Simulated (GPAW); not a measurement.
# Cl/Ru(0001): dipole along the normal against field, fitted and tested on a withheld row

System: Cl/Ru(0001), 4 Ru and 1 Cl in the cell. Cell as run: a = 2.700, b = 2.700, c = 26.501 Å, angles 90.0, 90.0, 60.0°, 5 atoms. From the study “Screening of a field by Cl/Ru(0001)”.

Method: GPAW, PAW setups; slab in vacuum, relaxation; induced dipole against applied field (GPAW 26.7.0). Settings shared by all rows: cutoff 400 eV. The in-plane lattice was kept as typed, which isn't the functional's own and leaves some strain; spin-orbit coupling and temperature are left out.

Results; the value marked ? is withheld:

```csv
field (V/Å),dipole along the normal (e·Å)
-0.2,-0.0718
-0.1,?
-0.05,-0.0131
0,0.0064
0.05,0.0262
0.1,0.0458
0.2,0.0852
0.3,0.1245
```

**Question.** What dipole along the normal should the row at field = -0.1 V/Å hold? Fit a suitable law to the other rows.

**Law.** In a weak field the induced dipole is proportional to the field, so the points should lie on a straight line whose intercept is the permanent dipole. In symbols, p = c0 + c1 F, with dipole along the normal in e·Å.

**Fit.** Least squares on 7 rows: the means are 0.0571429 for F and 0.0290286 for the value; the sums about the means are Sxx = 0.162143 and Sxy = 0.0636836. So c1 = Sxy/Sxx = 0.392762 and c0 = 0.0290286 − c1 × 0.0571429 = 0.006585.

```csv
field (V/Å),computed,fit,computed − fit
-0.2,-0.0718,-0.07197,0.00017
-0.05,-0.0131,-0.01305,-0.00005
0,0.0064,0.00658,-0.00018
0.05,0.0262,0.02622,-0.00002
0.1,0.0458,0.04586,-0.00006
0.2,0.0852,0.08514,0.00006
0.3,0.1245,0.12441,0.00009
```

The slope, 0.393 e Å²/V, is the response of the cell; times 14.40 eV Å it is a polarisability volume α of 5.66 Å³. Over the cell's area of 6.313 Å², 4πα/A = 11.3 Å, which in a slab model is d (1 − 1/ε).

**Prediction.** At field = -0.1 V/Å the law predicts -0.03269 e·Å. The computed value is -0.0326 e·Å, 0.00009 above the prediction (0.3 % of it). The row lies between fitted rows, so this is an interpolation. The miss is about equal to the rms residual of the fit, 0.00011.

Measured cost of this study's runs, whether or not they are used above (GPAW, whole script, PBE, Ru4Cl, 5 atoms, k-mesh 13×13, cutoff 400 eV): 8 runs, 2.7 to 11 min each, on 1 thread of Arm Neoverse V1, shared host.

[Logs are printed without paths, hosts, clocks, repeated set-up lines and the standing remarks that a program may print on its own settings, such as how far it seeks lower states.]

[Hosts, paths, dates, database ids (printed as entryN), source tags and the programs' standing remarks are cut or masked in the printed files.]
